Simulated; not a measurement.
Records of electronic-structure calculations.

### Is TiGeB in the AlB2 type a stable metal?

The structure is hexagonal, space group P-6m2 (No. 187). The conventional cell has a = 3.539 Å, b = 3.539 Å, c = 3.462 Å, α = 90.00°, β = 90.00°, γ = 120.00°. Ti has 6 Ge at 2.68 Å and 6 B at 2.68 Å nearest. Nearest to B lie 3 Ge at 2.04 Å and 6 Ti at 2.68 Å. Nearest to Ge lie 3 B at 2.04 Å and 6 Ti at 2.68 Å. Farther neighbours are not listed.

```
Ti B Ge
1.0
     3.53901    0.00000    0.00000
    -1.76950    3.06487    0.00000
     0.00000    0.00000    3.46188
Ti B Ge
1 1 1
Direct
  0.00000 0.00000 0.00000
  0.33333 0.66667 0.50000
  0.66667 0.33333 0.50000
```

* method: DFT PBE, scalar-relativistic, plane waves, PAW; PAW set soft_1
* program: unnamed code
* settings of one run: cutoff 420 eV, 9×9×6 k-mesh, Methfessel-Paxton occupations, smearing width 0.2 eV, 3×3×2 q-mesh, PAW set soft 1
* cost: 7 runs, 5.1 min in all on 4 threads of Arm Neoverse V2, shared host (the runs of this entry)
* notes: The structure was built from a prototype and need not be the compound’s stable phase. The program’s warnings: vibrations at or below zero. The structure is a hand-built model. The structure was built by hand as an ordered model, and its stability against other phases was not tested.
* phonon run of the rows without a label of their own: PBE, q 3×3×2, k 9×9×6
* softest mode on the q mesh: -108 cm⁻¹ at q = (0, 0, 0)
* highest frequency, solved or plainly interpolated: 636 cm⁻¹

The lattice is dynamically unstable at this level: a mode at q = (0, 0, 0) is imaginary, 108i cm⁻¹, so no harmonic coupling constant or resistivity is defined for this structure. These meshes are coarse, and single modes of a metal can move by tens of cm⁻¹ with the k mesh. The phonon runs are not spin-polarised.

[Logs are printed without paths, hosts, clocks, repeated set-up lines and the standing remarks that a program may print on its own settings, such as how far it seeks lower states.]

[Hosts, paths, dates, database ids (printed as entryN), source tags and the programs' standing remarks are cut or masked in the printed files.]
